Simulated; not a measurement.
# Stack of Nb2CS2 MXene under W2COF MXene, upper layer turned by 180° in a perpendicular field, part 2 of 4

Aim: how the stack of Nb2CS2 MXene under W2COF MXene, upper layer turned by 180° screens a field along its normal, and what the field does to its bands. A positive field points along +c.

Plane-wave DFT, LDA, built-in PAW (the session's first sound run).

So far. Step 2 (Relaxing the slab): The lattice constant a goes from 3.138 to 3.171 Å.

## (3) Atoms held, field 0, start network

A sawtooth potential applies the field, turning back in the middle of the vacuum. With the dipole correction the typed value is the field outside the slab. The induced dipole is small, so the SCF threshold is tight.

The cell differs from the one that the last finished run ended in (c 57.643 → 30.651 Å).

Contents of input.yaml:

```yaml
crystal:
  lattice:
    - [3.1710825465, 0.0, 0.0]
    - [-1.5855412732, 2.7462380428, 0.0]
    - [0.0, 0.0, 30.6508749834]
  atoms:
    - { symbol: S, position: [0.3333333333, 0.6666666667, 0.2936294642] }
    - { symbol: Nb, position: [0.6666666667, 0.3333333333, 0.3475790684] }
    - { symbol: C, position: [0.0, 0.0, 0.3864664155] }
    - { symbol: Nb, position: [0.3333333333, 0.6666666667, 0.4254494242] }
    - { symbol: S, position: [0.6666666667, 0.3333333333, 0.4793293993] }
    - { symbol: F, position: [0.0, 0.0, 0.5614679463] }
    - { symbol: W, position: [0.6666666667, 0.3333333333, 0.6060877126] }
    - { symbol: C, position: [0.3333333333, 0.6666666667, 0.6346646865] }
    - { symbol: W, position: [0.0, 0.0, 0.6728619549] }
    - { symbol: O, position: [0.6666666667, 0.3333333333, 0.7063705358] }
kpoints:
  mp_grid: { grid: [18, 18, 1] }
  band_path:
    path: [[0, 0, 0], [0.5, 0, 0], [0.33333333, 0.33333333, 0], [0, 0, 0]]
    npoints: 16
hamiltonian:
  xc: lda
scf:
  occupations: { method: fermi_dirac, width: 0.02585 }
  convergence: { dr2_threshold: 1.0e-10 }
efield:
  axis: 3
  dipole_correction: true
  ramp_position: 0.97
  ramp_width: 0.06
  amplitude: 0
output:
  dos: { projected: true, e_range: [-6, 5] }
  bader: true
  write_potential: true
  write_density: true
  volumetric_format: npy
  elf: true
```

Run with:

```console
> dft run input.yaml --threads 4 --pin off --max-ram 12288MiB --backend cpu --events-out ev --progress --plain --runs-dir out
```

Numbers of over 12 decimals in the logs are rounded to 6 here.

The program printed:

```text
[...]
Crystal: 10 atoms, lattice volume = 266.925 Å³
Basis set: ecut = 420 eV, 5203 PW (Γ)
Bands: 54, of which v1, the nominal top of the filled ones, is band 44 counted from 1 (43 counted from 0)
Symmetry: 6 space group operations
[...]
k-points: 37 of 324 (time reversal used)
[...]
SCF iter   1: F=—  HF=-32723.004067 eV  |F-HF|=—  |Δ(HF+E_count)|=         —  Δρ=8.96e-3  dr2=6.87e-1  ethr=1.77e-3  p=-0.014 e·Å  D=-9.74e-3 V/Å  ΔV_dip=0.30 eV  dr2_dipole=1.01e-1  V_vac-E_F(+/−)=6.27/5.97 eV  ⟨swp⟩=9.5  Hψ=10860  notcnv=0  defer=5
efield: sawtooth ramp at fractional position 0.9700 (set: `efield.ramp_position`, or a place that a band, a saddle search or an elastic batch's reference lends), width 0.0600; the density the first Hamiltonian is built on has a dipole p = -0.014 e·Å; the dipole correction subtracts the counter field D = -9.74e-3 V/Å, which shifts the + side's vacuum level by +0.30 eV against the − side's; the planar-averaged density in the ramp window peaks in size at 2.0e-5 e/Å³
[...]
SCF iter   2: F=—  HF=-32723.023897 eV  |F-HF|=—  |Δ(HF+E_count)|=   1.98e-2  Δρ=8.64e-3  dr2=7.00e-1  ethr=7.90e-4  p=0.025 e·Å  D=1.69e-2 V/Å  ΔV_dip=-0.52 eV  dr2_dipole=1.63e-1  V_vac-E_F(+/−)=5.30/5.82 eV  ⟨swp⟩=3.1  Hψ=3492  notcnv=0  defer=101
[...]
SCF iter  15: F=-32722.961744 eV  HF=-32722.961744 eV  |F-HF|=2.55e-11  |Δ(HF+E_count)|=  2.18e-11  Δρ=8.10e-8  dr2=2.95e-11  ethr=1.00e-12  p=-0.003 e·Å  D=-2.20e-3 V/Å  ΔV_dip=0.07 eV  dr2_dipole=9.66e-12  V_vac-E_F(+/−)=5.78/5.72 eV  ⟨swp⟩=10.9  Hψ=5730  notcnv=0
SCF 1 converged in 15 iterations: F = -32722.961744 eV  dr2 = 2.95e-11
[...]
NSCF: frozen V_eff on 49 k-points
efield: sawtooth ramp at fractional position 0.9700 (kept from the solve that this one continues, or follows in the run), width 0.0600; the density the first Hamiltonian is built on has a dipole p = -0.003 e·Å; the dipole correction subtracts the counter field D = -2.20e-3 V/Å, which shifts the + side's vacuum level by +0.07 eV against the − side's; the planar-averaged density in the ramp window peaks in size at 1.5e-6 e/Å³
[...]
SCF converged after 15 iterations
Free energy (F): -32722.961744 eV
[...]
Internal energy: -32722.956236 eV  (E = F + TS)
E sigma→0 (E₀):  -32722.958990 eV
Entropy (-TS):   -0.005508 eV (-0.551 meV/atom)
Fermi energy:    4.168161 eV
Dipole field:    D = -0.002196 V/Å  (p = -0.003240 e·Å, saw-weighted, corrected)
Work function:   Φ+ = 5.7826 eV   Φ− = 5.7153 eV
Levels:          The Fermi level and band energies are counted from a zero that moves with the ramp; work functions are not
[...]
--- Band table (eV; the first three rows and the last of 37) ---
  k-point 0: bands = [... 40 lower, 3.4434, 3.4434, 3.5415, 3.8441, 4.3114, 4.3114, 5.0621, 5.5281, ... 6 higher]
  k-point 1: bands = [... 40 lower, 3.1744, 3.2386, 3.5180, 3.7973, 4.4152, 4.4543, 5.0703, 5.5721, ... 6 higher]
  k-point 2: bands = [... 40 lower, 2.6739, 2.9220, 3.3890, 3.7056, 4.5407, 4.5996, 5.1678, 5.6473, ... 6 higher]
  k-point 36: bands = [... 40 lower, 2.7206, 2.8402, 3.2967, 4.8389, 5.1836, 5.2097, 5.3380, 6.5006, ... 6 higher]
--- Bader charges: 10 sites ---
  site symbol  charge [e]  shift [e]
     0      S     -0.7379     0.0009
     1     Nb      1.6051     0.0017
     2      C     -1.7324     0.0015
     3     Nb      1.5993     0.0017
     4      S     -0.7395     0.0009
     5      F     -0.7490     0.0007
     6      W      1.5542     0.0016
     7      C     -1.5302     0.0034
     8      W      1.8401     0.0031
     9      O     -1.1096     0.0006
  estimated error of the sums over rays = 7.2e-4 e
```

The job ended after 50 s (4 threads of Intel Xeon Platinum 8488C (Sapphire Rapids), shared host; peak memory 1.1 GiB; 3.2 min of CPU time).

The column dr2 measures how far the density is from self-consistency, as an energy; F and HF (Harris–Foulkes) agree once it is small.

This step gave:

```yaml
energy_at_zero_smearing: -32722.9590 eV
work_function_upper_face: 5.783 eV
work_function_lower_face: 5.715 eV
dipole_along_the_normal: -0.003240 e·Å
step_between_the_vacuum_levels: 0.06731 eV
```

Running mean over a fixed 2.7 Å (it still follows the layers) of the planar mean; the ramp of the sawtooth is left out. Electron's electrostatic potential energy less the Fermi level against z:

| z (Å) | electron's electrostatic potential energy less the Fermi level (eV) |
| --- | --- |
| 4 | 5.72 |
| 5 | 5.71 |
| 6 | 5.68 |
| 7 | 4.93 |
| 8 | 0.453 |
| 9 | -4.85 |
| 10 | -11.5 |
| 11 | -12.5 |
| 12 | -14.1 |
| 13 | -12.1 |
| 14 | -10.5 |
| 15 | -2.91 |
| 16 | -0.575 |
| 17 | -2.93 |
| 18 | -11.1 |
| 19 | -14.6 |
| 20 | -15.8 |
| 21 | -11.4 |
| 22 | -3.88 |
| 23 | 3.52 |
| 24 | 5.71 |
| 25 | 5.78 |
| 26 | 5.78 |
| 27 | 5.78 |

The density of states has structure finer than the step of the table below, so its rows give means over 0.2 eV, whole bins alone (the curve runs from -6 to 1.88 eV). Peaks (eV: height): -5.64: 18.9, -4.98: 16.8, -4.59: 18.5, -2.47: 14.3, -2.28: 15.9, 1.36: 19.5, 1.83: 17.3.

The density of states by energy, zero at the Fermi level; means over each step:

| energy (eV) | density of states (states/eV a cell) |
| --- | --- |
| -5.8 | 3.82 |
| -5.6 | 8.61 |
| -5.4 | 6.45 |
| -5.2 | 3.90 |
| -5.0 | 9.45 |
| -4.8 | 8.16 |
| -4.6 | 12.2 |
| -4.4 | 7.67 |
| -4.2 | 6.57 |
| -4.0 | 4.87 |
| -3.8 | 5.26 |
| -3.6 | 3.50 |
| -3.4 | 3.19 |
| -3.2 | 3.41 |
| -3.0 | 3.25 |
| -2.8 | 3.41 |
| -2.6 | 5.23 |
| -2.4 | 10.1 |
| -2.2 | 7.93 |
| -2.0 | 5.61 |
| -1.8 | 3.29 |
| -1.6 | 2.09 |
| -1.4 | 2.44 |
| -1.2 | 4.07 |
| -1.0 | 3.01 |
| -0.8 | 2.89 |
| -0.6 | 3.20 |
| -0.4 | 3.57 |
| -0.2 | 2.45 |
| 0.0 | 2.65 |
| 0.2 | 3.65 |
| 0.4 | 4.58 |
| 0.6 | 1.76 |
| 0.8 | 1.41 |
| 1.0 | 2.41 |
| 1.2 | 4.72 |
| 1.4 | 9.78 |
| 1.6 | 8.64 |

Projected DOS per atom over height of the atomic layer and energy from the Fermi level. Layers: S Nb C Nb S F W C W O from below.

Ten even steps from '_' (0.00 states/eV) to '@' (3.55 states/eV), each cell a mean:
```
__==..==____##__@@..
__::__::____**__++__
__..__..____..__..__
__..__..____________
....__....__--__::__
____________::__..__
____________--__::__
....__..____..______
....__....__..__..__
____________..______
::..__....__..__..__
==::__::==__::__::--
--..__..--__..__....
::..__..::__________
::..__..::__________
::..__..::________..
..::..::..________..
::--++--::__....__--
::--==--::__......--
....::....____....++
::......::....::..::
__......__..........
```
Columns: height of the atomic layer (Å) from 9 to 21.7 (not evenly spaced); rows upwards: energy from the Fermi level (eV) from -5.96 to 1.87.

Electronic bands along the path, in eV, zero at the Fermi level:

| point | band 41 | band 42 | band 43 | band 44 | band 45 | band 46 | band 47 | band 48 |
| --- | --- | --- | --- | --- | --- | --- | --- | --- |
| Γ | -0.72 | -0.72 | -0.63 | -0.32 | 0.14 | 0.14 | 0.89 | 1.36 |
| halfway | -1.65 | -1.42 | -1.38 | -0.51 | 0.80 | 0.88 | 1.31 | 1.61 |
| M | -2.28 | -1.16 | 0.13 | 0.49 | 1.11 | 1.25 | 1.79 | 2.04 |
| halfway | -2.21 | -0.73 | -0.55 | -0.10 | 1.38 | 1.70 | 1.91 | 1.94 |
| K | -1.45 | -1.33 | -0.87 | 0.67 | 1.02 | 1.04 | 1.17 | 2.33 |
| halfway | -2.05 | -1.99 | -0.55 | -0.26 | 0.04 | 1.34 | 1.59 | 1.70 |
| Γ | -0.72 | -0.72 | -0.63 | -0.32 | 0.14 | 0.14 | 0.89 | 1.36 |

ELF in the ca plane at fractional y = 0.333, with atoms of Nb and S and W and O within 0.2 Å of it. It is the smooth field of the valence electrons, not physical close to the nuclei.

Ten even steps from '0' (0.00) to '9' (0.91), each cell a mean:
```
24653343113688997200112554343125776420000000
48776222225874699500026757422158789741000000
57357212236850399710137416522267479841000000
47776222225875799500025766332148888731000000
24542343112688986101112453343124776410000000
52124653232245531003421124542221221000000000
63246753332122100014541135642342100000000000
42124653222256642003421123542221222100000000
```
Columns run along c (16.0 Å, from fractional 0.32 to 0.84 of the cell), rows up along a (3.2 Å). Atoms in or near the plane, at fractional coordinates: Nb at (0.35, 0.67), S at (0.48, 0.67), W at (0.61, 0.67), O at (0.71, 0.67).

Valence density in the ca plane at fractional y = 0.333, with atoms of Nb and S and W and O within 0.2 Å of it. It is the smooth field of the valence electrons, not physical close to the nuclei.

Values in e/Å³, 5 rows by 16 columns, each cell a mean:
```
0.1 0.3 1.8 1.6 0.3 0.3 0.8 0.7 0.1 0.2 2.3 1.4 0.3 1.3 0.7 0.0
0.0 0.2 3.5 3.2 0.2 0.3 0.8 0.8 0.1 0.3 4.2 2.8 0.3 3.8 2.3 0.0
0.1 0.3 1.8 1.7 0.3 0.3 0.8 0.7 0.1 0.2 2.3 1.5 0.3 1.4 0.8 0.0
0.2 0.5 0.3 0.4 0.5 0.6 0.3 0.2 0.1 0.3 0.3 0.6 0.6 0.4 0.1 0.0
0.2 0.5 0.3 0.4 0.5 0.6 0.3 0.2 0.1 0.3 0.3 0.6 0.7 0.4 0.1 0.0
```
Columns run along c (16.0 Å, from fractional 0.26 to 0.78 of the cell), rows up along a (3.2 Å). Atoms in or near the plane, at fractional coordinates: Nb at (0.35, 0.67), S at (0.48, 0.67), W at (0.61, 0.67), O at (0.71, 0.67).

Electrostatic potential energy in the ca plane at fractional y = 0.333, with atoms of Nb and S and W and O within 0.2 Å of it. With pseudopotentials it is smooth inside the atoms' cores, unlike the true potential.

Values in eV, 5 rows by 16 columns, each cell a mean:
```
  8   4 -28 -25   2   1 -14 -11   8   2 -32 -19   1  -8   2  10
  9   3 -48 -44   3   4 -25 -22   7  -2 -52 -36   3 -30 -13  10
  8   4 -28 -26   2   1 -14 -11   8   2 -33 -20   1  -9   1  10
  6   0   0   0  -2 -10   3   6   9   5  -1  -1  -9  -4   8  10
  6   0   1   1  -2  -9   3   7   9   6   0  -1  -9  -4   8  10
```
Columns run along c (16.0 Å, from fractional 0.26 to 0.78 of the cell; values clipped at the 3rd and 97th percentile), rows up along a (3.2 Å). Atoms in or near the plane, at fractional coordinates: Nb at (0.35, 0.67), S at (0.48, 0.67), W at (0.61, 0.67), O at (0.71, 0.67).

The work function of the upper face is 5.78 eV.

## (4) Single point, field 0.05 V/Å

input.yaml: that of step 3 with these lines changed.

```diff
@@ -31,6 +31,4 @@
   ramp_width: 0.06
-  amplitude: 0
+  amplitude: 0.05
 output:
-  dos: { projected: true, e_range: [-6, 5] }
-  bader: true
   write_potential: true
@@ -38,2 +36 @@
   volumetric_format: npy
-  elf: true
```

The program printed:

```text
[...]
Crystal: 10 atoms, lattice volume = 266.925 Å³
Basis set: ecut = 420 eV, 5203 PW (Γ)
Bands: 54, of which v1, the nominal top of the filled ones, is band 44 counted from 1 (43 counted from 0)
Symmetry: 6 space group operations
[...]
k-points: 37 of 324 (time reversal used)
[...]
k-point 0: bands = [... 40 lower, 3.4338, 3.4338, 3.5318, 3.8405, 4.3007, 4.3007, 5.0594, 5.5250, ... 6 higher]
  k-point 1: bands = [... 40 lower, 3.1645, 3.2289, 3.5077, 3.7945, 4.4048, 4.4438, 5.0667, 5.5690, ... 6 higher]
  k-point 2: bands = [... 40 lower, 2.6629, 2.9120, 3.3783, 3.7034, 4.5302, 4.5893, 5.1635, 5.6378, ... 6 higher]
  k-point 36: bands = [... 40 lower, 2.7174, 2.8373, 3.2944, 4.8287, 5.1743, 5.1992, 5.3356, 6.4978, ... 6 higher]
[key lines of the parts left out:]
SCF converged after 15 iterations
Free energy (F): -32722.962425 eV
Fermi energy:    4.163708 eV
Dipole field:    D = 0.020663 V/Å  (p = 0.030481 e·Å, saw-weighted, corrected)
```

The job ended after 29 s (4 threads; peak memory 1 GiB).

The dipole is 0.0305 e·Å, 0.0337 e·Å from its value without field.

## (5) Single point, field -0.05 V/Å

input.yaml: that of step 4 with these lines changed.

```diff
@@ -31,3 +31,3 @@
   ramp_width: 0.06
-  amplitude: 0.05
+  amplitude: -0.05
 output:
```

The program printed:

```text
[...]
Crystal: 10 atoms, lattice volume = 266.925 Å³
Basis set: ecut = 420 eV, 5203 PW (Γ)
Bands: 54, of which v1, the nominal top of the filled ones, is band 44 counted from 1 (43 counted from 0)
Symmetry: 6 space group operations
[...]
k-points: 37 of 324 (time reversal used)
[...]
k-point 0: bands = [... 40 lower, 3.4533, 3.4533, 3.5513, 3.8473, 4.3224, 4.3224, 5.0644, 5.5306, ... 6 higher]
  k-point 1: bands = [... 40 lower, 3.1847, 3.2487, 3.5285, 3.7997, 4.4260, 4.4652, 5.0734, 5.5746, ... 6 higher]
  k-point 2: bands = [... 40 lower, 2.6853, 2.9322, 3.4001, 3.7072, 4.5513, 4.6102, 5.1716, 5.6571, ... 6 higher]
  k-point 36: bands = [... 40 lower, 2.7233, 2.8425, 3.2985, 4.8495, 5.1933, 5.2206, 5.3398, 6.5029, ... 6 higher]
[key lines of the parts left out:]
SCF converged after 15 iterations
Free energy (F): -32722.962749 eV
Fermi energy:    4.171980 eV
Dipole field:    D = -0.025032 V/Å  (p = -0.036925 e·Å, saw-weighted, corrected)
```

Elapsed: 26 s, on 4 threads; peak memory 1 GiB; 1.7 min of CPU time.

The dipole is -0.0369 e·Å, -0.0337 e·Å from its value without field.

## (6) Single point, field 0.1 V/Å

input.yaml: that of step 5 with these lines changed.

```diff
@@ -29,5 +29,5 @@
   dipole_correction: true
-  ramp_position: 0.97
-  ramp_width: 0.06
-  amplitude: -0.05
+  ramp_position: 0.9465
+  ramp_width: 0.0943
+  amplitude: 0.1
 output:
```

The program printed:

```text
[...]
Crystal: 10 atoms, lattice volume = 266.925 Å³
Basis set: ecut = 420 eV, 5203 PW (Γ)
Bands: 54, of which v1, the nominal top of the filled ones, is band 44 counted from 1 (43 counted from 0)
Symmetry: 6 space group operations
[...]
k-points: 37 of 324 (time reversal used)
[...]
k-point 0: bands = [... 40 lower, 3.4355, 3.4355, 3.5331, 3.8476, 4.3013, 4.3013, 5.0671, 5.5324, ... 6 higher]
  k-point 1: bands = [... 40 lower, 3.1658, 3.2304, 3.5084, 3.8023, 4.4055, 4.4445, 5.0738, 5.5764, ... 6 higher]
  k-point 2: bands = [... 40 lower, 2.6630, 2.9134, 3.3787, 3.7117, 4.5310, 4.5903, 5.1698, 5.6394, ... 6 higher]
  k-point 36: bands = [... 40 lower, 2.7247, 2.8450, 3.3025, 4.8296, 5.1761, 5.1999, 5.3437, 6.5054, ... 6 higher]
[key lines of the parts left out:]
SCF converged after 15 iterations
Free energy (F): -32722.964794 eV
Fermi energy:    4.169736 eV
Dipole field:    D = 0.043560 V/Å  (p = 0.064256 e·Å, saw-weighted, corrected)
```

Wall time 23 s (4 threads); peak memory 1.1 GiB; 90 s of CPU time.

The dipole is 0.0643 e·Å, 0.0675 e·Å from its value without field.

## (7) Single point, field 0.2 V/Å

input.yaml: that of step 6 with these lines changed.

```diff
@@ -31,3 +31,3 @@
   ramp_width: 0.0943
-  amplitude: 0.1
+  amplitude: 0.2
 output:
```

The program printed:

```text
[...]
Crystal: 10 atoms, lattice volume = 266.925 Å³
Basis set: ecut = 420 eV, 5203 PW (Γ)
Bands: 54, of which v1, the nominal top of the filled ones, is band 44 counted from 1 (43 counted from 0)
Symmetry: 6 space group operations
[...]
k-points: 37 of 324 (time reversal used)
[...]
k-point 0: bands = [... 40 lower, 3.4277, 3.4277, 3.5242, 3.8496, 4.2912, 4.2912, 5.0703, 5.5345, ... 6 higher]
  k-point 1: bands = [... 40 lower, 3.1572, 3.2223, 3.4988, 3.8054, 4.3958, 4.4348, 5.0754, 5.5785, ... 6 higher]
  k-point 2: bands = [... 40 lower, 2.6522, 2.9050, 3.3685, 3.7157, 4.5212, 4.5810, 5.1701, 5.6317, ... 6 higher]
  k-point 36: bands = [... 40 lower, 2.7266, 2.8476, 3.3061, 4.8204, 5.1687, 5.1902, 5.3473, 6.5082, ... 6 higher]
[key lines of the parts left out:]
SCF converged after 14 iterations
Free energy (F): -32722.974601 eV
Fermi energy:    4.169174 eV
Dipole field:    D = 0.089412 V/Å  (p = 0.131893 e·Å, saw-weighted, corrected)
```

It took 29 s on 4 threads; peak memory 1 GiB; 1.9 min of CPU time.

The dipole is 0.132 e·Å, 0.135 e·Å from its value without field.

## (8) Atoms held, field 0.3 V/Å

input.yaml: that of step 7 with these lines changed.

```diff
@@ -29,6 +29,8 @@
   dipole_correction: true
-  ramp_position: 0.9465
-  ramp_width: 0.0943
-  amplitude: 0.2
+  ramp_position: 0.9442
+  ramp_width: 0.099
+  amplitude: 0.3
 output:
+  dos: { projected: true, e_range: [-6, 5] }
+  bader: true
   write_potential: true
@@ -36 +38,2 @@
   volumetric_format: npy
+  elf: true
```

The program printed:

```text
[...]
Crystal: 10 atoms, lattice volume = 266.925 Å³
Basis set: ecut = 420 eV, 5203 PW (Γ)
Bands: 54, of which v1, the nominal top of the filled ones, is band 44 counted from 1 (43 counted from 0)
Symmetry: 6 space group operations
[...]
k-points: 37 of 324 (time reversal used)
[...]
--- Bader charges: 10 sites ---
  site symbol  charge [e]  shift [e]
     0      S     -0.7509     0.0009
     1     Nb      1.6036     0.0017
     2      C     -1.7325     0.0015
     3     Nb      1.5995     0.0017
     4      S     -0.7391     0.0009
     5      F     -0.7492     0.0007
     6      W      1.5533     0.0016
     7      C     -1.5304     0.0034
     8      W      1.8464     0.0030
     9      O     -1.1007     0.0006
  estimated error of the sums over rays = 7.6e-4 e
[key lines of the parts left out:]
SCF converged after 14 iterations
Free energy (F): -32722.991177 eV
Fermi energy:    4.167111 eV
Dipole field:    D = 0.135335 V/Å  (p = 0.199635 e·Å, saw-weighted, corrected)
```

It took 47 s on 4 threads; peak memory 1.1 GiB.

The dipole is 0.200 e·Å, 0.203 e·Å from its value without field.

[end of part 2 of 4]

[Logs are printed without paths, hosts, clocks, repeated set-up lines and the standing remarks that a program may print on its own settings, such as how far it seeks lower states.]

[Hosts, paths, dates, database ids (printed as entryN), source tags and the programs' standing remarks are cut or masked in the printed files.]

[Maps of the electrostatic potential energy from the program leave out the sawtooth potential of an applied field or a dipole correction, so their vacuum need not be flat; planar profiles and work functions include it.]

[The density of states shown here was stored with 400 of the rows of the run's finer table, so its peaks can read low, often by over a quarter, or be missed, and its means over a window can be off by a tenth or more.]
